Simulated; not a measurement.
# CrTe2 (1H sheet): how robust is the cRPA U?

Aim: hold the target of a cRPA run on CrTe2 (1H sheet) and move one thing at a time.

Calculated with an electronic-structure code; constrained RPA on LDA, plane waves, PAW.

## 1. The starting structure

The cell holds 3 atoms: 1 Cr and 2 Te. Cell: a = 3.385 Å, b = 3.385 Å, c = 30.970 Å, α = 90.0°, β = 90.0°, γ = 120.0°. Vacuum lies along c.

The structure was relaxed with LDA. The structure was generated from a model, not taken from a measurement. The runs that relaxed it are not among those shown. The program's search for lower electronic states was switched off, so nothing shows that the state found is the lowest. Spin-orbit coupling is left out unless a step names it. The default PAW set here is soft_2. Its files were made with PBE. The Coulomb interaction is cut off across the vacuum.

## 2. Base: Cr d + anion p, bands v7 to c4, 6×6×1 mesh, medium accuracy

Constrained RPA screens the interaction with every transition except those inside the target bands, which a later many-body model would treat itself.

Contents of input.yaml:

```yaml
crystal:
  lattice:
    - [-2.93156045, 1.69253721, 0.0]
    - [0.0, -3.38507443, 0.0]
    - [0.0, 0.0, 30.96994008]
  atoms:
    - { symbol: Cr, position: [0.0, 0.0, 0.3104064229] }
    - { symbol: Te, position: [0.3333333333, 0.6666666667, 0.3648658552] }
    - { symbol: Te, position: [0.3333333333, 0.6666666667, 0.2559469907] }
  periodic: [true, true, false]
kpoints:
  mp_grid: { grid: [12, 12, 1] }
hamiltonian:
  xc: lda
scf:
  occupations: { method: gaussian, width: 0.08 }
  n_extra_bands: 19
  max_iter: 150
  lower_state_search: "off"
output:
  crpa:
    kmesh: [6, 6, 1]
    target_bands: [v7, c4]
    projections: [{ species: Cr, l: d, shell: 3 }, { species: Te, l: p, shell: 5 }]
  local_orbitals:
    kmesh: [12, 12, 1]
    orbitals: [{ species: Cr, l: d, shell: 3 }, { species: Te, l: p, shell: 5 }]
    window: { bands: [v7, c4] }
    seedname: lo
```

Started as:

```console
dft run input.yaml --threads 8 --pin off --max-ram 14745MiB --backend cpu --events-out ev --progress --plain --runs-dir out
```

Numbers of over 12 decimals in the logs are rounded to 6 here.

Output:

```text
scf.n_extra_bands = 19 over 23 filled bands (N_el = 46.0): the run solves 42 bands
Engine: dft, aarch64-unknown-linux-gnu
Pseudopotentials: kind: paw
Pseudopotential: Cr, paw, valence charge 14, recommended cutoff 420 eV (normal), Cr.paw
Pseudopotential: Te, paw, valence charge 16, recommended cutoff 420 eV (normal), Te.paw
Functional definition: SPW92
  exchange = slater_x
  correlation = pw_c
Crystal: 3 atoms, lattice volume = 307.332 Å³
Basis set: ecut = 420 eV, 6043 PW (Γ)
Bands: 42, of which v1, the nominal top of the filled ones, is band 23 counted from 1 (22 counted from 0)
Symmetry: 12 space group operations
Space group: P-6m2 (ITA 187), of the structure as read, at distance tolerance 6.7e-5 Å
k-points: 19 of 144 (time reversal used)
Non-local potential: Cr, projectors of the file, l = 0: 3, l = 1: 2, l = 2: 3, l = 3: 1
Non-local potential: Te, projectors of the file, l = 0: 2, l = 1: 2, l = 2: 2, l = 3: 2
PAW form: soft (Blöchl's): semilocal exchange-correlation on the pseudo side does not see the compensation charge
PAW frozen core: Cr, regenerated for the run's functional, and the local potential with it (the file was generated under x = pbe(κ = 0.804, μ = 0.219515), c = pbe(β = 0.066725))
PAW frozen core: Te, regenerated for the run's functional, and the local potential with it (the file was generated under x = pbe(κ = 0.804, μ = 0.219515), c = pbe(β = 0.066725))
PAW one-centre angular grid: Cr, 590 points (default); XC on 64 Gauss nodes
PAW one-centre angular grid: Te, 590 points (default); XC on 64 Gauss nodes
Initial density: superposition of atomic densities (neutral atoms: chi_scale 0, normalization atom), corrected by the library's trained network
Initial wavefunctions: pseudopotential atomic-orbital guess
Functional: x = slater, c = lda
SCF iter   1: F=—  HF=-16977.625711 eV  |F-HF|=—  |Δ(HF+E_count)|=         —  Δρ=3.56e-3  dr2=2.33e-2  ethr=1.77e-3  ⟨swp⟩=13.1  Hψ=6053  notcnv=0  defer=123
preconditioner: auto → Resta (q_TF=auto, 1.988 Å⁻¹)  ε∞=1.6  [insulator: Δε(μ)=0.630 eV  Ē_g=11.646 eV  σ=0.080 eV  W_gap=1.00  n_scr=18 (ndim 8)  ℏωp=9.0 eV  f_vac=0.756  D(μ)=0.00/eV (n_scr^D=0)  ε∞_Penn≈1.6  vacuum switching on, ρ_ref=9.8e-3 e/Å³]
SCF iter   2: F=—  HF=-16977.621079 eV  |F-HF|=—  |Δ(HF+E_count)|=   4.63e-3  Δρ=2.99e-3  dr2=3.91e-2  ethr=5.06e-5  ⟨swp⟩=3.6  Hψ=1706  notcnv=0  defer=219
SCF iter   3: F=—  HF=-16977.635625 eV  |F-HF|=—  |Δ(HF+E_count)|=   1.45e-2  Δρ=7.02e-3  dr2=2.45e-1  ethr=5.06e-5  ⟨swp⟩=2.9  Hψ=1166  notcnv=0  defer=219  recentre
SCF iter   4: F=—  HF=-16977.618392 eV  |F-HF|=—  |Δ(HF+E_count)|=   1.72e-2  Δρ=1.05e-3  dr2=1.66e-3  ethr=5.06e-5  ⟨swp⟩=3.2  Hψ=1146  notcnv=0  defer=221
[...]
Free energy (F): -16977.618674 eV
Harris-Foulkes:  -16977.618674 eV  (|F-HF|=3.86e-9)
Internal energy: -16977.618674 eV  (E = F + TS)
E sigma→0 (E₀):  -16977.618674 eV
Fermi energy:    -4.755447 eV
--- Per-component energies (eV) ---
  E_band       = -1436.874047
  E_kinetic    = 712.768834
  E_local      = -119883.731396  (includes V_loc(G=0)·N_el)
  E_nonlocal   = -524.068832
  E_hartree    = 59828.318841
  E_xc         = -388.224570
  E_vxc        = -390.016673  (∫ρ·V_xc dr)
  E_paw        = -10163.083932  (= ΣΔE_a)
  E_vpaw       = -1008.458703  (= ΣTr[D̂ρ^β])
  E_aug_tail   = -0.000060  (compensation charges beyond the density's cutoff)
  E_ewald      = 53438.679995
  E_core_change = 1.722447  (= ΣΔE_core)
  E_smearing   = -0.000000  (= −TS)
  E_closure    = 0.000000  (closes the sum)
  Σ components = -16977.618674   (vs F -16977.618674, Δ=0.00e0)
--- Band table (eV; the first three rows and the last of 19) ---
  k-point 0: bands = [... 19 lower, -6.3113, -5.6954, -5.6954, -5.4356, -1.5559, -1.5559, -1.5276, -1.5276, ... 15 higher]
  k-point 1: bands = [... 19 lower, -6.2611, -5.7913, -5.7132, -5.4369, -2.2072, -2.1439, -1.8001, -1.5853, ... 15 higher]
  k-point 2: bands = [... 19 lower, -6.1189, -6.0419, -5.9035, -5.4824, -3.2753, -3.0511, -2.4162, -1.6580, ... 15 higher]
  k-point 18: bands = [... 19 lower, -8.5743, -7.9490, -6.3757, -5.0590, -4.4519, -3.7673, -3.4179, -1.7201, ... 15 higher]
  the weakly bound empty levels are not read free of the cell's end (no_gap_told)
--- cRPA (band scheme, projected local orbitals): target bands 17..27 (1-based), 11 Wannier function(s), 6×6×1 mesh, 54 bands' worth read of 59 solved, ecut_chi 136.0 eV, v(q+G=0) probe_charge, pair densities all_electron ---
  bands read: the sum over 54 bands ends inside a degenerate multiplet in 1 slot, whose members it reads at an even weight; the widest, k=0: bands 54 to 55 (counted from 1) at 1/2 each
  χ-basis size per q: N_G = 1094..1145
  window electrons = 14.0000, filled by tetrahedron_uncorrected; constrained ε̄⁻¹(q = 0, 0) head = 0.770828; min gauge Gram eig = 0.6865
  Kanamori averages over each shell's own Wannier functions (sites counted from 0, functions from 1):
  Each shell's averages of U are screened by what lies outside the whole window alone: parameters of one model of all the shells.
    Site 0, 3D, 5 of 5 d orbitals (Wannier functions 1, 2, 3, 4, 5; wannier90's mr 1, 2, 3, 4, 5):
      screened: U = 7.3910 eV, U' = 6.3910 eV, J = 0.5023 eV
      screened, to within: U = 2.9e-2 eV, U' = 2.9e-2 eV, J = 8.7e-4 eV
      bare: V = 18.4820 eV, V' = 17.2327 eV, J = 0.6234 eV
    Site 1, 5P, 3 of 3 p orbitals (Wannier functions 6, 7, 8; wannier90's mr 1, 2, 3):
      screened: U = 5.0242 eV, U' = 4.3500 eV, J = 0.3612 eV
      screened, to within: U = 1.6e-2 eV, U' = 1.6e-2 eV, J = 7.5e-4 eV
      bare: V = 9.7452 eV, V' = 8.6658 eV, J = 0.5779 eV
    Site 2, 5P, 3 of 3 p orbitals (Wannier functions 9, 10, 11; wannier90's mr 1, 2, 3):
      screened: U = 5.0242 eV, U' = 4.3500 eV, J = 0.3612 eV
      screened, to within: U = 1.6e-2 eV, U' = 1.6e-2 eV, J = 7.5e-4 eV
      bare: V = 9.7452 eV, V' = 8.6658 eV, J = 0.5779 eV
  Hermiticity witness max|P − P†| over intra, direct and exchange elements: 1.24e-14 eV (screened), 3.55e-15 eV (bare)
  Reality witness max|Im| over intra, direct and exchange elements: 6.11e-10 eV (screened), 5.74e-12 eV (bare)
[key lines of the parts left out:]
SCF converged after 8 iterations
```

The job ended after 5.6 min (8 threads of Arm Neoverse V2, shared host; peak memory 3.4 GiB; 43 min of CPU time).

The column dr2 measures how far the density is from self-consistency, as an energy; F and HF (Harris–Foulkes) agree once it is small.

This step gave:

| Item | Value |
| --- | --- |
| U | 7.391 eV |
| U prime (inter-orbital) | 6.391 eV |
| J | 0.5023 eV |
| bare V | 18.48 eV |
| bare J | 0.6234 eV |
| stated bound on U | 0.02850 eV |
| U over bare V | 0.3999 |
| electrons in the window | 14 |
| head of the constrained inverse dielectric matrix | 0.7708 |
| least eigenvalue of the projection's overlap | 0.6865 |
| target functions | 11 |
| bands in the sums | 54 |
| r.m.s. miss of the model bands | 0.001609 eV |
| width of the target bands | 9.553 eV |
| weight of the projected orbitals in the window | 0.9463 |

On the Cr d shell, screening brings the on-site interaction from 18.5 eV down to U = 7.39 eV.

## 3. Changed: 3×3×1 mesh

input.yaml, the sections that differ from step 2:

```yaml
output:
  crpa:
    kmesh: [3, 3, 1]
    target_bands: [v7, c4]
    projections: [{ species: Cr, l: d, shell: 3 }, { species: Te, l: p, shell: 5 }]
# crystal, kpoints, hamiltonian, scf: as in step 2
```

Output:

```text
[...]
Crystal: 3 atoms, lattice volume = 307.332 Å³
Basis set: ecut = 420 eV, 6043 PW (Γ)
Bands: 42, of which v1, the nominal top of the filled ones, is band 23 counted from 1 (22 counted from 0)
[... 1 set-up line as in the run before ...]
[...]
k-points: 19 of 144 (time reversal used)
[...]
SCF iter   1: F=—  HF=-16977.625711 eV  |F-HF|=—  |Δ(HF+E_count)|=         —  Δρ=3.56e-3  dr2=2.33e-2  ethr=1.77e-3  ⟨swp⟩=13.1  Hψ=6053  notcnv=0  defer=123
[...]
SCF iter   8: F=-16977.618674 eV  HF=-16977.618674 eV  |F-HF|=3.86e-9  |Δ(HF+E_count)|=   1.29e-7  Δρ=2.91e-6  dr2=2.17e-8  ethr=2.17e-10  ⟨swp⟩=19.4  Hψ=6684  notcnv=0
SCF 1 converged in 8 iterations: F = -16977.618674 eV  dr2 = 2.17e-8
[...]
NSCF: frozen V_eff on 3 k-points
[...]
cRPA screening: q 1/9
cRPA screening: q 2/9
cRPA screening: q 4/9
cRPA screening: q 8/9 (q-point 5)
SCF converged after 8 iterations
[...]
k-point 2: bands = [... 19 lower, -6.1189, -6.0419, -5.9035, -5.4824, -3.2753, -3.0511, -2.4162, -1.6580, ... 15 higher]
  k-point 18: bands = [... 19 lower, -8.5743, -7.9490, -6.3757, -5.0590, -4.4519, -3.7673, -3.4179, -1.7201, ... 15 higher]
  the weakly bound empty levels are not read free of the cell's end (no_gap_told)
[...]
χ-basis size per q: N_G = 1106..1145
[...]
screened: U = 7.1766 eV, U' = 6.1762 eV, J = 0.5016 eV
      screened, to within: U = 3.0e-2 eV, U' = 3.0e-2 eV, J = 9.7e-4 eV
      bare: V = 18.5474 eV, V' = 17.2949 eV, J = 0.6233 eV
    Site 1, 5P, 3 of 3 p orbitals (Wannier functions 6, 7, 8; wannier90's mr 1, 2, 3):
      screened: U = 5.0997 eV, U' = 4.4049 eV, J = 0.3748 eV
      screened, to within: U = 1.8e-2 eV, U' = 1.8e-2 eV, J = 8.3e-4 eV
      bare: V = 10.0381 eV, V' = 8.9343 eV, J = 0.5931 eV
    Site 2, 5P, 3 of 3 p orbitals (Wannier functions 9, 10, 11; wannier90's mr 1, 2, 3):
      screened: U = 5.0997 eV, U' = 4.4049 eV, J = 0.3748 eV
      screened, to within: U = 1.8e-2 eV, U' = 1.8e-2 eV, J = 8.3e-4 eV
      bare: V = 10.0381 eV, V' = 8.9343 eV, J = 0.5931 eV
[...]
[key lines of the parts left out:]
Free energy (F): -16977.618674 eV
Fermi energy:    -4.755447 eV
```

Run time: 63 s. Hardware: 8 threads; peak memory 3.1 GiB.

Numbers from this step:

```
U                                                 : 7.177 eV
U prime (inter-orbital)                           : 6.176 eV
J                                                 : 0.5016 eV
bare V                                            : 18.55 eV
bare J                                            : 0.6233 eV
stated bound on U                                 : 0.02922 eV
U over bare V                                     : 0.3869
electrons in the window                           : 14
head of the constrained inverse dielectric matrix : 0.7184
least eigenvalue of the projection's overlap      : 0.7148
target functions                                  : 11
bands in the sums                                 : 54
width of the target bands                         : 9.553 eV
weight of the projected orbitals in the window    : 0.9463
```

On the Cr d shell, screening brings the on-site interaction from 18.5 eV down to U = 7.18 eV.

## 4. Changed: sums over states

input.yaml, as its differences from that of step 3:

```diff
@@ -21,4 +21,7 @@
   crpa:
-    kmesh: [3, 3, 1]
+    kmesh: [6, 6, 1]
     target_bands: [v7, c4]
     projections: [{ species: Cr, l: d, shell: 3 }, { species: Te, l: p, shell: 5 }]
+    accuracy: sum_over_states
+    n_empty_bands: 23
+    ecut_chi: 70
```

Output:

```text
[...]
Crystal: 3 atoms, lattice volume = 307.332 Å³
Basis set: ecut = 420 eV, 6043 PW (Γ)
Bands: 42, of which v1, the nominal top of the filled ones, is band 23 counted from 1 (22 counted from 0)
[... 1 set-up line as in the run before ...]
[...]
k-points: 19 of 144 (time reversal used)
[...]
screened: U = 8.2456 eV, U' = 7.1652 eV, J = 0.5434 eV
      bare: V = 18.4820 eV, V' = 17.2327 eV, J = 0.6234 eV
    Site 1, 5P, 3 of 3 p orbitals (Wannier functions 6, 7, 8; wannier90's mr 1, 2, 3):
      screened: U = 5.5370 eV, U' = 4.6866 eV, J = 0.4591 eV
      bare: V = 9.7452 eV, V' = 8.6658 eV, J = 0.5779 eV
    Site 2, 5P, 3 of 3 p orbitals (Wannier functions 9, 10, 11; wannier90's mr 1, 2, 3):
      screened: U = 5.5370 eV, U' = 4.6866 eV, J = 0.4591 eV
      bare: V = 9.7452 eV, V' = 8.6658 eV, J = 0.5779 eV
[...]
[key lines of the parts left out:]
SCF converged after 8 iterations
Free energy (F): -16977.618674 eV
Fermi energy:    -4.755447 eV
```

The job ended after 26 s (8 threads; peak memory 1 GiB; 3.2 min of CPU time).

This variant gives U = 8.25 eV against 7.39 eV. It is a finite sum over empty states with no bound on its error and stays out of the table below.

## 5. Changed: accuracy high

input.yaml, as its differences from that of step 4:

```diff
@@ -24,4 +24,2 @@
     projections: [{ species: Cr, l: d, shell: 3 }, { species: Te, l: p, shell: 5 }]
-    accuracy: sum_over_states
-    n_empty_bands: 23
-    ecut_chi: 70
+    accuracy: high
```

Output:

```text
[...]
Crystal: 3 atoms, lattice volume = 307.332 Å³
Basis set: ecut = 420 eV, 6043 PW (Γ)
Bands: 42, of which v1, the nominal top of the filled ones, is band 23 counted from 1 (22 counted from 0)
[... 1 set-up line as in the run before ...]
[...]
k-points: 19 of 144 (time reversal used)
[...]
screened: U = 5.0254 eV, U' = 4.3509 eV, J = 0.3614 eV
      screened, to within: U = 1.2e-3 eV, U' = 1.2e-3 eV, J = 5.4e-5 eV
      bare: V = 9.7452 eV, V' = 8.6658 eV, J = 0.5779 eV
    Site 2, 5P, 3 of 3 p orbitals (Wannier functions 9, 10, 11; wannier90's mr 1, 2, 3):
      screened: U = 5.0254 eV, U' = 4.3509 eV, J = 0.3614 eV
      screened, to within: U = 1.2e-3 eV, U' = 1.2e-3 eV, J = 5.4e-5 eV
      bare: V = 9.7452 eV, V' = 8.6658 eV, J = 0.5779 eV
[...]
[key lines of the parts left out:]
SCF converged after 8 iterations
Free energy (F): -16977.618674 eV
Fermi energy:    -4.755447 eV
```

Run time: 9.2 min. Hardware: 8 threads; peak memory 3.5 GiB; 72 min of CPU time.

This step gave:

```
U                                                 : 7.396 eV
U prime (inter-orbital)                           : 6.396 eV
J                                                 : 0.5023 eV
bare V                                            : 18.48 eV
bare J                                            : 0.6234 eV
stated bound on U                                 : 0.001516 eV
U over bare V                                     : 0.4002
electrons in the window                           : 14
head of the constrained inverse dielectric matrix : 0.7708
least eigenvalue of the projection's overlap      : 0.6865
target functions                                  : 11
bands in the sums                                 : 54
width of the target bands                         : 9.553 eV
weight of the projected orbitals in the window    : 0.9463
```

On the Cr d shell, screening brings the on-site interaction from 18.5 eV down to U = 7.40 eV.

## 6. Changed: strain +1.5%

The cell differs from the one that the last finished run ended in (a 3.385 → 3.436 Å, b 3.385 → 3.436 Å).

input.yaml, the sections that differ from step 5:

```yaml
crystal:
  lattice:
    - [-2.9755338568, 1.7179252682, 0.0]
    - [0.0, -3.4358505464, 0.0]
    - [0.0, 0.0, 30.96994008]
  atoms:
    - { symbol: Cr, position: [0.0, 0.0, 0.3104064229] }
    - { symbol: Te, position: [0.3333333333, 0.6666666667, 0.3648658552] }
    - { symbol: Te, position: [0.3333333333, 0.6666666667, 0.2559469907] }
  periodic: [true, true, false]
output:
  crpa:
    kmesh: [6, 6, 1]
    target_bands: [v7, c4]
    projections: [{ species: Cr, l: d, shell: 3 }, { species: Te, l: p, shell: 5 }]
  local_orbitals:
    kmesh: [12, 12, 1]
    orbitals: [{ species: Cr, l: d, shell: 3 }, { species: Te, l: p, shell: 5 }]
    window: { bands: [v7, c4] }
    seedname: lo
# kpoints, hamiltonian, scf: as in step 5
```

Output:

```text
[...]
Crystal: 3 atoms, lattice volume = 316.621 Å³
Basis set: ecut = 420 eV, 6151 PW (Γ)
Bands: 42, of which v1, the nominal top of the filled ones, is band 23 counted from 1 (22 counted from 0)
[... 1 set-up line as in the run before ...]
[...]
k-points: 19 of 144 (time reversal used)
[...]
screened: U = 5.0521 eV, U' = 4.3770 eV, J = 0.3610 eV
      screened, to within: U = 1.6e-2 eV, U' = 1.6e-2 eV, J = 7.5e-4 eV
      bare: V = 9.7317 eV, V' = 8.6523 eV, J = 0.5766 eV
    Site 2, 5P, 3 of 3 p orbitals (Wannier functions 9, 10, 11; wannier90's mr 1, 2, 3):
      screened: U = 5.0521 eV, U' = 4.3770 eV, J = 0.3610 eV
      screened, to within: U = 1.6e-2 eV, U' = 1.6e-2 eV, J = 7.5e-4 eV
      bare: V = 9.7317 eV, V' = 8.6523 eV, J = 0.5766 eV
[...]
[key lines of the parts left out:]
SCF converged after 8 iterations
Free energy (F): -16977.599121 eV
Fermi energy:    -4.825074 eV
```

It took 5.8 min on 8 threads; peak memory 3.5 GiB.

Numbers from this step:

| Property | Result |
| --- | --- |
| U | 7.500 eV |
| U prime (inter-orbital) | 6.492 eV |
| J | 0.5066 eV |
| bare V | 18.58 eV |
| bare J | 0.6277 eV |
| stated bound on U | 0.02956 eV |
| U over bare V | 0.4036 |
| electrons in the window | 14 |
| head of the constrained inverse dielectric matrix | 0.7751 |
| least eigenvalue of the projection's overlap | 0.6886 |
| target functions | 11 |
| bands in the sums | 54 |
| r.m.s. miss of the model bands | 0.001306 eV |
| width of the target bands | 9.126 eV |
| weight of the projected orbitals in the window | 0.9479 |

On the Cr d shell, screening brings the on-site interaction from 18.6 eV down to U = 7.50 eV.

## 7. Side by side

Times are wall times on 8 threads of Arm Neoverse V2, shared host, good to a factor of about two.

```tsv
run	bare V (eV)	U (eV)	J (eV)	bound on U (eV)	width (eV)	time
target window	18.48	7.391	0.502	0.0285	9.55	5.6 min
3×3×1 mesh	18.55	7.177	0.502	0.0292	9.55	63 s
accuracy high	18.48	7.396	0.502	0.0015	9.55	9.2 min
strain +1.5%	18.58	7.500	0.507	0.0296	9.13	5.8 min
```

## 8. Results

```json
{"target window": "U 7.39 eV, J 0.50 eV", "3×3×1 mesh": "U 7.18 eV, J 0.50 eV", "accuracy high": "U 7.40 eV, J 0.50 eV", "strain +1.5%": "U 7.50 eV, J 0.51 eV"}
```

What this shows: 3×3×1 mesh moves U by −0.21 eV at 0.19 times the time. Accuracy high moves U by +0.01 eV (within the solver's bounds, for the mean over orbitals). Strain +1.5% moves U by +0.11 eV. The printed bound covers the solver alone, not the mesh, and no denser mesh than the base was run. The parent state is non-magnetic and the interaction static (zero frequency); U depends on the window and the orbitals, so it belongs to this model alone. A window that holds the anion p bands defines a model with explicit ligands; its U belongs to that model and is not the U of DFT+U.

[Paths, hosts, dates, memory and timing lines, banners, echoed tables and standing remarks are left out of the program output.]

[Logs are printed without paths, hosts, clocks, repeated set-up lines and the standing remarks that a program may print on its own settings, such as how far it seeks lower states.]

[Runs of the session that timed out or met a known fault of the program may be left out.]

[Hosts, paths, dates, database ids (printed as entryN), source tags and the programs' standing remarks are cut or masked in the printed files.]
